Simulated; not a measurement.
**Phonon-limited resistivity of BaZnB in the AlB2 type**

The plan: relax BaZnB in the AlB2 type, check its phonons, and, if the lattice is stable, compute its Eliashberg function and ρ(T).

Method: DFT PBE, scalar-relativistic, plane waves, PAW; PAW set soft_1.

The structure was built from a prototype and need not be the compound's stable phase.

### Step 1. The structure

It takes space group P-6m2 (No. 187, hexagonal). Conventional cell: a = 4.545 Å, b = 4.545 Å, c = 4.772 Å, α = 90.00°, β = 90.00°, γ = 120.00°. Ba has 6 B at 3.55 Å and 6 Zn at 3.55 Å nearest. B has 3 Zn at 2.62 Å and 6 Ba at 3.55 Å nearest. Nearest to Zn lie 3 B at 2.62 Å and 6 Ba at 3.55 Å. Farther neighbours are not listed.

### Step 2. Relaxing cell and atoms

Lattice constant and positions set the bands and the force constants, so the cell is relaxed first.

Contents of input.yaml:

```yaml
crystal:
  lattice:
    - [4.5451, 0.0, 0.0]
    - [-2.27255, 3.93617, 0.0]
    - [0.0, 0.0, 4.77236]
  atoms:
    - { symbol: Ba, position: [0.0, 0.0, 0.0] }
    - { symbol: B, position: [0.33333333, 0.66666667, 0.5] }
    - { symbol: Zn, position: [0.66666667, 0.33333333, 0.5] }
kpoints:
  mp_grid: { grid: [9, 9, 6] }
hamiltonian:
  xc: pbe
  pseudopotentials: { kind: paw, paw: { folder: soft_1 } }
scf:
  occupations: { method: gaussian, width: 0.1 }
output:
  forces: true
  stress: true
  eigenvalues: true
relax:
  adjacent_minimum: "off"
  f_tol: 0.005
  max_steps: 80
  cell: { stress_tol: 0.05 }
```

On the command line:

```bash
dft run input.yaml --threads 4 --pin off --max-ram 12288MiB --backend cpu --events-out ev --progress --plain --runs-dir out
```

Numbers of over 12 decimals in the logs are rounded to 6 here.

Output:

```text
Engine: dft, aarch64-unknown-linux-gnu
Pseudopotentials: kind: paw
Pseudopotential: Ba, paw, valence charge 10, recommended cutoff 420 eV (normal), soft_1/Ba.paw
Pseudopotential: B, paw, valence charge 3, recommended cutoff 420 eV (normal), soft_1/B.paw
Pseudopotential: Zn, paw, valence charge 12, recommended cutoff 420 eV (normal), soft_1/Zn.paw
Functional definition: PBE
  parameter kappa = 0.804
  parameter beta = 0.066725
  exchange = pbe_x(kappa = kappa, mu = beta*pi^2/3)
  correlation = pbe_c(beta = beta)
Crystal: 3 atoms, lattice volume = 85.379 Å³
Basis set: ecut = 420 eV, 1665 PW (Γ), exchange–correlation on 64×64×64 points (8 copies of the dense FFT grid, shifted against one another)
Bands: 17, of which v1, the nominal top of the filled ones, is band 13 counted from 1 (12 counted from 0)
Symmetry: 12 space group operations
Space group: P-6m2 (ITA 187), of the structure as read, at distance tolerance 4.4e-5 Å
k-points: 48 of 486 (time reversal used)
Non-local potential: Ba, projectors of the file, l = 0: 3, l = 1: 2, l = 2: 2, l = 3: 2
Non-local potential: B, projectors of the file, l = 0: 2, l = 1: 2, l = 2: 1
Non-local potential: Zn, projectors of the file, l = 0: 2, l = 1: 2, l = 2: 3, l = 3: 1
PAW form: soft (Blöchl's): semilocal exchange-correlation on the pseudo side does not see the compensation charge
PAW one-centre angular grid: Ba, 194 points (default); XC on 64 Gauss nodes
PAW one-centre angular grid: B, 110 points (default); XC on 64 Gauss nodes
PAW one-centre angular grid: Zn, 590 points (default); XC on 64 Gauss nodes
Initial density: superposition of atomic densities (chi_scale 0.1, normalization cell, long waves kept (reshape's long-wave potential 0.00 eV rms))
Initial wavefunctions: pseudopotential atomic-orbital guess
Functional: x = pbe(κ = 0.804, μ = 0.219515), c = pbe(β = 0.066725)
SCF iter   1: F=—  HF=-9424.281380 eV  |F-HF|=—  |Δ(HF+E_count)|=         —  Δρ=8.46e-2  dr2=6.22e0  ethr=3.10e-3  ⟨swp⟩=8.2  Hψ=5560  notcnv=0
preconditioner: auto → Kerker (q_TF=auto, 2.223 Å⁻¹)  [metal: Δε(μ)=0.022 eV  Ē_g=8.114 eV  σ=0.100 eV  W_gap=0.12  n_scr=20 (ndim 8)  ℏωp=19.3 eV  f_vac=0.000  D(μ)=4.09/eV (n_scr^D=28)]
SCF iter   2: F=—  HF=-9423.296516 eV  |F-HF|=—  |Δ(HF+E_count)|=   9.85e-1  Δρ=3.99e-2  dr2=7.04e-1  ethr=3.10e-3  ⟨swp⟩=3.2  Hψ=2430  notcnv=0  defer=4
SCF iter   3: F=—  HF=-9422.959226 eV  |F-HF|=—  |Δ(HF+E_count)|=   3.37e-1  Δρ=1.27e-2  dr2=3.45e-1  ethr=2.82e-3  ⟨swp⟩=2.0  Hψ=1814  notcnv=0  defer=3
SCF iter   4: F=—  HF=-9422.883156 eV  |F-HF|=—  |Δ(HF+E_count)|=   7.61e-2  Δρ=6.48e-3  dr2=5.07e-2  ethr=1.38e-3  ⟨swp⟩=3.9  Hψ=1908  notcnv=0  defer=3
SCF iter   5: F=—  HF=-9422.878675 eV  |F-HF|=—  |Δ(HF+E_count)|=   4.48e-3  Δρ=2.49e-3  dr2=4.38e-3  ethr=2.03e-4  ⟨swp⟩=2.2  Hψ=1452  notcnv=0  defer=3
SCF iter   6: F=—  HF=-9422.878042 eV  |F-HF|=—  |Δ(HF+E_count)|=   6.33e-4  Δρ=4.45e-4  dr2=3.25e-4  ethr=1.75e-5  ⟨swp⟩=2.6  Hψ=1740  notcnv=0  defer=1
SCF iter   7: F=—  HF=-9422.878139 eV  |F-HF|=—  |Δ(HF+E_count)|=   9.72e-5  Δρ=5.03e-4  dr2=1.57e-4  ethr=1.30e-6  ⟨swp⟩=2.3  Hψ=1348  notcnv=0  defer=1
SCF iter   8: F=—  HF=-9422.878105 eV  |F-HF|=—  |Δ(HF+E_count)|=   3.43e-5  Δρ=4.61e-5  dr2=2.53e-6  ethr=6.27e-7  ⟨swp⟩=2.0  Hψ=1154  notcnv=0  defer=1
SCF iter   9: F=—  HF=-9422.878115 eV  |F-HF|=—  |Δ(HF+E_count)|=   1.04e-5  Δρ=3.73e-5  dr2=1.00e-6  ethr=1.01e-8  ⟨swp⟩=2.0  Hψ=1291  notcnv=0  defer=1
SCF iter  10: F=-9422.878115 eV  HF=-9422.878115 eV  |F-HF|=3.77e-8  |Δ(HF+E_count)|=   1.59e-7  Δρ=9.84e-6  dr2=5.71e-8  ethr=4.00e-10  ⟨swp⟩=4.4  Hψ=4284  notcnv=0
SCF 1 converged in 10 iterations: F = -9422.878115 eV  dr2 = 5.71e-8
  greatest PAW one-centre occupation: 0.982 electrons in one spin orbital (limit 2), on the Zn atom at site 2 (counted from 0), in its partial waves of l = 2
relax step   1: F+E_penalty+E_count = -9422.87811495 eV  Δ(F+E_penalty+E_count) = +0.000e0 eV  max|allowed force component| = 2.429e-16 eV/Å  Δτ_max = 0.0000 Å  P = -6.775 GPa  Ω = 85.379 Å³  (10 SCF iters, dr2 threshold 1.00e-7 eV, accepted)
Crystal: 3 atoms, lattice volume = 75.548 Å³
Basis set: ecut = 420 eV, 1497 PW (Γ), exchange–correlation on 64×64×64 points (8 copies of the dense FFT grid, shifted against one another)
Initial density: handed on by an earlier stage of this run
Initial wavefunctions: those handed on with the density
iter 1 solved again at ethr=4.88e-4 eV; its pass at ethr=3.10e-3 eV (dr2=1.22e-1 eV) is discarded
SCF iter   1: F=—  HF=-9423.319948 eV  |F-HF|=—  |Δ(HF+E_count)|=         —  Δρ=1.17e-2  dr2=1.22e-1  ethr=4.88e-4  ⟨swp⟩=1.0  Hψ=6359  notcnv=0
preconditioner: auto → Kerker (q_TF=auto, 2.269 Å⁻¹)  [metal: Δε(μ)=0.015 eV  Ē_g=9.636 eV  σ=0.100 eV  W_gap=0.08  n_scr=20 (ndim 8)  ℏωp=20.5 eV  f_vac=0.000  D(μ)=4.58/eV (n_scr^D=52)]
SCF iter   2: F=—  HF=-9423.294595 eV  |F-HF|=—  |Δ(HF+E_count)|=   2.54e-2  Δρ=4.28e-3  dr2=1.23e-2  ethr=4.88e-4  ⟨swp⟩=2.0  Hψ=1435  notcnv=0
SCF iter   3: F=—  HF=-9423.289677 eV  |F-HF|=—  |Δ(HF+E_count)|=   4.92e-3  Δρ=2.08e-3  dr2=7.47e-3  ethr=4.90e-5  ⟨swp⟩=2.0  Hψ=1485  notcnv=0
SCF iter   4: F=—  HF=-9423.288380 eV  |F-HF|=—  |Δ(HF+E_count)|=   1.30e-3  Δρ=1.14e-3  dr2=8.43e-4  ethr=2.99e-5  ⟨swp⟩=2.0  Hψ=1122  notcnv=0  defer=1
SCF iter   5: F=—  HF=-9423.288592 eV  |F-HF|=—  |Δ(HF+E_count)|=   2.11e-4  Δρ=3.52e-4  dr2=7.11e-5  ethr=3.37e-6  ⟨swp⟩=2.0  Hψ=1214  notcnv=0  defer=3
SCF iter   6: F=—  HF=-9423.288591 eV  |F-HF|=—  |Δ(HF+E_count)|=   6.65e-7  Δρ=9.35e-5  dr2=6.83e-6  ethr=2.85e-7  ⟨swp⟩=2.2  Hψ=1304  notcnv=0  defer=3
SCF iter   7: F=—  HF=-9423.288595 eV  |F-HF|=—  |Δ(HF+E_count)|=   3.67e-6  Δρ=1.89e-5  dr2=4.65e-7  ethr=2.73e-8  ⟨swp⟩=2.2  Hψ=1355  notcnv=0  defer=3
SCF iter   8: F=-9423.288595 eV  HF=-9423.288595 eV  |F-HF|=1.34e-8  |Δ(HF+E_count)|=   1.83e-7  Δρ=7.38e-6  dr2=6.29e-8  ethr=1.20e-9  ⟨swp⟩=6.1  Hψ=4088  notcnv=0
SCF 2 converged in 8 iterations: F = -9423.288595 eV  dr2 = 6.29e-8
  greatest PAW one-centre occupation: 0.981 electrons in one spin orbital (limit 2), on the Zn atom at site 2 (counted from 0), in its partial waves of l = 2
relax step   2: F+E_penalty+E_count = -9423.28859483 eV  Δ(F+E_penalty+E_count) = -4.105e-1 eV  max|allowed force component| = 1.249e-16 eV/Å  Δτ_max = 0.0000 Å  P = -4.801 GPa  Ω = 75.548 Å³  energy of the carried Pulay correction = +2.726e-3 eV  (8 SCF iters, dr2 threshold 3.00e-7 eV, accepted)
Crystal: 3 atoms, lattice volume = 68.264 Å³
Basis set: ecut = 420 eV, 1323 PW (Γ), exchange–correlation on 64×64×64 points (8 copies of the dense FFT grid, shifted against one another)
iter 1 solved again at ethr=4.91e-4 eV; its pass at ethr=3.10e-3 eV (dr2=1.23e-1 eV) is discarded
SCF iter   1: F=—  HF=-9423.579710 eV  |F-HF|=—  |Δ(HF+E_count)|=         —  Δρ=1.29e-2  dr2=1.23e-1  ethr=4.91e-4  ⟨swp⟩=1.0  Hψ=6555  notcnv=0
preconditioner: auto → Kerker (q_TF=auto, 2.308 Å⁻¹)  [metal: Δε(μ)=0.055 eV  Ē_g=9.879 eV  σ=0.100 eV  W_gap=0.30  n_scr=20 (ndim 8)  ℏωp=21.6 eV  f_vac=0.000  D(μ)=3.43/eV (n_scr^D=22)]
SCF iter   2: F=—  HF=-9423.554260 eV  |F-HF|=—  |Δ(HF+E_count)|=   2.54e-2  Δρ=4.54e-3  dr2=1.16e-2  ethr=4.91e-4  ⟨swp⟩=2.0  Hψ=1435  notcnv=0
SCF iter   3: F=—  HF=-9423.549118 eV  |F-HF|=—  |Δ(HF+E_count)|=   5.14e-3  Δρ=2.28e-3  dr2=7.24e-3  ethr=4.64e-5  ⟨swp⟩=2.0  Hψ=1562  notcnv=0
SCF iter   4: F=—  HF=-9423.547789 eV  |F-HF|=—  |Δ(HF+E_count)|=   1.33e-3  Δρ=1.12e-3  dr2=7.26e-4  ethr=2.90e-5  ⟨swp⟩=2.0  Hψ=1116  notcnv=0  defer=1
SCF iter   5: F=—  HF=-9423.548031 eV  |F-HF|=—  |Δ(HF+E_count)|=   2.42e-4  Δρ=3.96e-4  dr2=7.11e-5  ethr=2.90e-6  ⟨swp⟩=2.0  Hψ=1205  notcnv=0  defer=1
SCF iter   6: F=—  HF=-9423.548026 eV  |F-HF|=—  |Δ(HF+E_count)|=   5.22e-6  Δρ=7.68e-5  dr2=4.66e-6  ethr=2.84e-7  ⟨swp⟩=2.2  Hψ=1216  notcnv=0  defer=1
SCF iter   7: F=—  HF=-9423.548028 eV  |F-HF|=—  |Δ(HF+E_count)|=   2.24e-6  Δρ=1.94e-5  dr2=3.74e-7  ethr=1.86e-8  ⟨swp⟩=2.5  Hψ=1320  notcnv=0  defer=1
SCF iter   8: F=-9423.548028 eV  HF=-9423.548028 eV  |F-HF|=3.85e-9  |Δ(HF+E_count)|=   1.60e-7  Δρ=5.93e-6  dr2=3.02e-8  ethr=1.20e-9  ⟨swp⟩=6.7  Hψ=4317  notcnv=0
SCF 3 converged in 8 iterations: F = -9423.548028 eV  dr2 = 3.02e-8
relax step   3: F+E_penalty+E_count = -9423.54802792 eV  Δ(F+E_penalty+E_count) = -2.594e-1 eV  max|allowed force component| = 1.218e-16 eV/Å  Δτ_max = 0.0000 Å  P = -1.948 GPa  Ω = 68.264 Å³  energy of the carried Pulay correction = +5.004e-3 eV  (8 SCF iters, dr2 threshold 3.00e-7 eV, accepted)
[...]
relax step   4: F+E_penalty+E_count = -9423.66376803 eV  Δ(F+E_penalty+E_count) = -1.157e-1 eV  max|allowed force component| = 3.192e-16 eV/Å  Δτ_max = 0.0000 Å  P = +1.108 GPa  Ω = 63.597 Å³  energy of the carried Pulay correction = +6.645e-3 eV  (8 SCF iters, dr2 threshold 3.00e-7 eV, accepted)
[...]
relax step   5: F+E_penalty+E_count = -9423.66826956 eV  Δ(F+E_penalty+E_count) = -4.502e-3 eV  max|allowed force component| = 1.897e-16 eV/Å  Δτ_max = 0.0000 Å  P = +0.144 GPa  Ω = 64.761 Å³  energy of the carried Pulay correction = +6.260e-3 eV  (6 SCF iters, dr2 threshold 3.00e-7 eV, accepted)
[...]
relax step   6: F+E_penalty+E_count = -9423.66845266 eV  Δ(F+E_penalty+E_count) = -1.831e-4 eV  max|allowed force component| = 5.459e-16 eV/Å  Δτ_max = 0.0000 Å  P = +0.004 GPa  Ω = 64.938 Å³  energy of the carried Pulay correction = +6.206e-3 eV  (5 SCF iters, dr2 threshold 3.00e-7 eV, accepted)
Basis set: ecut = 420 eV, 1277 PW (Γ), exchange–correlation on 54×54×72 points (8 copies of the dense FFT grid, shifted against one another)
Initial wavefunctions: pseudopotential atomic-orbital guess (no wavefunctions were taken with the density)
iter 1 solved again at ethr=6.68e-7 eV; its pass at ethr=3.10e-3 eV (dr2=1.67e-4 eV) is discarded
SCF iter   1: F=—  HF=-9423.665093 eV  |F-HF|=—  |Δ(HF+E_count)|=         —  Δρ=4.12e-4  dr2=3.00e-5  ethr=6.68e-7  ⟨swp⟩=3.0  Hψ=7599  notcnv=0
preconditioner: auto → Kerker (q_TF=auto, 2.327 Å⁻¹)  [metal: Δε(μ)=0.060 eV  Ē_g=10.178 eV  σ=0.100 eV  W_gap=0.32  n_scr=20 (ndim 8)  ℏωp=22.1 eV  f_vac=0.000  D(μ)=2.25/eV (n_scr^D=20)]
SCF iter   2: F=—  HF=-9423.665253 eV  |F-HF|=—  |Δ(HF+E_count)|=   1.60e-4  Δρ=5.23e-4  dr2=8.14e-5  ethr=1.20e-7  ⟨swp⟩=2.0  Hψ=1187  notcnv=0
SCF iter   3: F=—  HF=-9423.665279 eV  |F-HF|=—  |Δ(HF+E_count)|=   2.64e-5  Δρ=6.12e-5  dr2=3.78e-7  ethr=1.20e-7  ⟨swp⟩=2.0  Hψ=1150  notcnv=0
SCF iter   4: F=—  HF=-9423.665277 eV  |F-HF|=—  |Δ(HF+E_count)|=   1.99e-6  Δρ=3.25e-5  dr2=1.66e-7  ethr=1.51e-9  ⟨swp⟩=2.6  Hψ=1488  notcnv=0
SCF iter   5: F=—  HF=-9423.665278 eV  |F-HF|=—  |Δ(HF+E_count)|=   7.11e-7  Δρ=5.46e-6  dr2=1.01e-8  ethr=6.63e-10  ⟨swp⟩=2.0  Hψ=1188  notcnv=0
SCF iter   6: F=—  HF=-9423.665278 eV  |F-HF|=—  |Δ(HF+E_count)|=   1.29e-8  Δρ=6.89e-7  dr2=4.48e-10  ethr=4.05e-11  ⟨swp⟩=2.0  Hψ=1202  notcnv=0
SCF iter   7: F=—  HF=-9423.665278 eV  |F-HF|=—  |Δ(HF+E_count)|=  1.35e-10  Δρ=2.36e-7  dr2=9.68e-11  ethr=1.79e-12  ⟨swp⟩=2.8  Hψ=1381  notcnv=0
SCF iter   8: F=-9423.665278 eV  HF=-9423.665278 eV  |F-HF|=3.64e-12  |Δ(HF+E_count)|=  9.09e-12  Δρ=1.26e-7  dr2=1.12e-11  ethr=1.00e-12  ⟨swp⟩=5.9  Hψ=3588  notcnv=0
SCF 7 converged in 8 iterations: F = -9423.665278 eV  dr2 = 1.12e-11
relax step   7: F+E_penalty+E_count = -9423.66527767 eV  Δ(F+E_penalty+E_count) = +3.175e-3 eV  max|allowed force component| = 4.225e-16 eV/Å  Δτ_max = 0.0000 Å  P = -0.026 GPa  Ω = 64.938 Å³  stress off target by 3.93e-2 GPa  SCF on the basis re-selected at this cell (its energy is not comparable with the rows above)  (8 SCF iters)
basis re-selected at this cell: Δ(F+E_penalty+E_count) = +3.175e-3 eV, ΔP = -0.030 GPa vs the last step (what re-selecting the basis moved, of the pressure what is left beyond the Pulay correction that the steps carried, after the strain that the cell walked since its last selection, with what the two solves' SCF thresholds leave and, on support functions, any second-order correction that the steps lacked; it is no measure of the basis error at this ecutwfc). The dense FFT grid was sized anew with the basis: this SCF ran on 27×27×36 points, the steps before it on 32×32×32, so part of this shift can come from that change (see relax.cell in the input reference). [rest of the remark cut]
SCF converged after 8 iterations
Free energy (F): -9423.665278 eV
Harris-Foulkes:  -9423.665278 eV  (|F-HF|=3.64e-12)
Internal energy: -9423.654010 eV  (E = F + TS)
E sigma→0 (E₀):  -9423.659644 eV
Entropy (-TS):   -0.011267 eV (-3.756 meV/atom)
Fermi energy:    9.109477 eV
--- Per-component energies (eV) ---
  E_band       = 6.418638
  E_kinetic    = 350.009539
  E_local      = -2421.961173  (includes V_loc(G=0)·N_el)
  E_nonlocal   = 917.427143
  E_hartree    = 917.687555
  E_xc         = -307.688150
  E_vxc        = -215.568414  (∫ρ·V_xc dr)
  E_paw        = -7167.708226  (= ΣΔE_a)
  E_vpaw       = -458.863458  (= ΣTr[D̂ρ^β])
  E_aug_tail   = -0.000260  (compensation charges beyond the density's cutoff)
  E_ewald      = -1711.420438
  E_smearing   = -0.011267  (= −TS)
  E_closure    = -0.000000  (closes the sum)
  Σ components = -9423.665278   (vs F -9423.665278, Δ=0.00e0)
--- Forces (eV/Å), atoms counted from 1 ---
  atom   1  Ba     0.00000000    -0.00000000     0.00000000
  atom   2  B     -0.00000000     0.00000000    -0.00000000
  atom   3  Zn     0.00000000    -0.00000000     0.00000000
  max |Σ_I F_I| component: 1.34e-16 eV/Å
--- Stress (GPa, compression-positive) ---
       -0.039343       0.000000       0.000000
        0.000000      -0.039343       0.000000
        0.000000       0.000000      -0.000579
  P = ⅓ Tr σ = -0.0264 GPa (-0.264 kbar)
--- Band table (eV; the first three rows and the last of 48) ---
  k-point 0: bands = [... 9 lower, 2.3848, 9.0216, 9.2353, 10.0360, 10.0360, 12.3114, 13.2485, 13.2485]
  k-point 1: bands = [... 9 lower, 2.4627, 7.9949, 10.1055, 10.1508, 10.1508, 12.4704, 12.8856, 12.8856]
  k-point 2: bands = [... 9 lower, 2.7338, 6.9291, 10.4434, 10.4434, 10.8837, 12.3142, 12.3142, 12.9088]
  k-point 47: bands = [... 9 lower, 4.1223, 4.7257, 7.8963, 9.3845, 10.1835, 14.0828, 14.2375, 14.3123]
--- Relaxed structure (6 steps of the walk, 6 accepted, 1 SCFs on fresh bases) ---
  F+E_penalty+E_count = -9423.66527767 eV   max|allowed force component| = 4.225e-16 eV/Å   (the final SCF, on the basis selected at the relaxed cell)
  cell:  # Å, volume = 64.9376 Å³
    - [3.901781, 0, 0]
    - [-1.950891, 3.379042, -7.973623578859472e-18]
    - [0, -9.667517473080134e-18, 4.925381]
  atoms:
    - { symbol: Ba, position: [0, 0, 0] }
    - { symbol: B, position: [0.333333, 0.666667, 0.500000] }
    - { symbol: Zn, position: [0.666667, 0.333333, 0.500000] }
```

Elapsed: 21 s, on 4 threads of Arm Neoverse V1, shared host; peak memory 0.48 GiB; 80 s of CPU time.

Relaxation path:

```
step  energy less that of the first step (eV)  largest force component (eV/Å)  pressure (GPa)  volume (Å³)
   1                                   0.0000                          0.0000           -6.78        85.38
   2                                  -0.4105                          0.0000           -4.80        75.55
   3                                  -0.6699                          0.0000           -1.95        68.26
   4                                  -0.7857                          0.0000            1.11        63.60
   5                                  -0.7902                          0.0000            0.14        64.76
   6                                  -0.7903                          0.0000            0.00        64.94
  7*                                  -0.7872                          0.0000           -0.03        64.94
```

Relaxation steps marked * repeat the geometry before them on a plane-wave basis chosen anew for their cell, so energy and pressure can jump there.

Forces are held to the 12 operations that the run works with; a distortion that breaks them can't arise in this run.

```
     cell as run  before  after   change
           a (Å)   4.545  3.902  -14.2 %
           b (Å)   4.545  3.902  -14.2 %
           c (Å)   4.772  4.925   +3.2 %
volume (Å³/atom)   28.46  21.65  -23.9 %
```

Final coordinates:

```xyz
3
Lattice="3.9018 0.0000 0.0000 -1.9509 3.3790 0.0000 0.0000 0.0000 4.9254" Properties=species:S:1:pos:R:3 pbc="T T T"
Ba    0.0000    0.0000    0.0000
B     0.0000    2.2527    2.4627
Zn    1.9509    1.1263    2.4627
```

Numbers from this step:

```yaml
pressure: -0.02642 GPa
volume_per_atom: 21.65 Å³/atom
metallic_on_mesh: yes
gap_on_the_k_mesh: 0 eV
```

The largest force is now zero by symmetry and the largest stress component 0.039 GPa.

### Step 3. Relaxation

The cell moved far, so the relaxation is started again from the new cell to confirm it.

input.yaml, the sections that differ from step 2:

```yaml
crystal:
  lattice:
    - [3.9017811687, 0.0, 0.0]
    - [-1.9508905843, 3.3790416121, 0.0]
    - [0.0, 0.0, 4.9253808701]
  atoms:
    - { symbol: Ba, position: [0.0, 0.0, 0.0] }
    - { symbol: B, position: [0.3333333333, 0.6666666667, 0.5] }
    - { symbol: Zn, position: [0.6666666667, 0.3333333333, 0.5] }
# kpoints, hamiltonian, scf, output, relax: as in step 2
```

Output:

```text
[the first part of the log is left out]
  E_vxc        = -215.568412  (∫ρ·V_xc dr)
  E_paw        = -7167.708234  (= ΣΔE_a)
  E_vpaw       = -458.863441  (= ΣTr[D̂ρ^β])
  E_aug_tail   = -0.000260  (compensation charges beyond the density's cutoff)
  E_ewald      = -1711.420438
  E_smearing   = -0.011267  (= −TS)
  E_closure    = -0.000000  (closes the sum)
  Σ components = -9423.665278   (vs F -9423.665278, Δ=0.00e0)
[...]
--- Stress (GPa, compression-positive) ---
       -0.039338       0.000000       0.000000
        0.000000      -0.039338       0.000000
        0.000000       0.000000      -0.000582
  P = ⅓ Tr σ = -0.0264 GPa (-0.264 kbar)
--- Band table (eV; the first three rows and the last of 48) ---
[...]
--- Relaxed structure (1 steps of the walk, 1 accepted, 1 SCFs on fresh bases) ---
[...]
cell:  # Å, volume = 64.9376 Å³
    - [3.901781, -2.8867545958422905e-11, 0.0]
    - [-1.950891, 3.379042, 0.0]
    - [0.0, 0.0, 4.9253808701]
  atoms:
    - { symbol: Ba, position: [0.0, 0.0, 0.0] }
    - { symbol: B, position: [0.333333, 0.666667, 0.500000] }
    - { symbol: Zn, position: [0.666667, 0.333333, 0.500000] }
```

It took 4.6 s on 4 threads; peak memory 0.43 GiB.

Little changed from the start: no atom moved by 0.005 Å and no cell edge by 0.1 %.

The largest force is now zero by symmetry and the largest stress component 0.039 GPa.

(Continued in part 2 of 4.)

[Logs are printed without paths, hosts, clocks, repeated set-up lines and the standing remarks that a program may print on its own settings, such as how far it seeks lower states.]

[Hosts, paths, dates, database ids (printed as entryN), source tags and the programs' standing remarks are cut or masked in the printed files.]
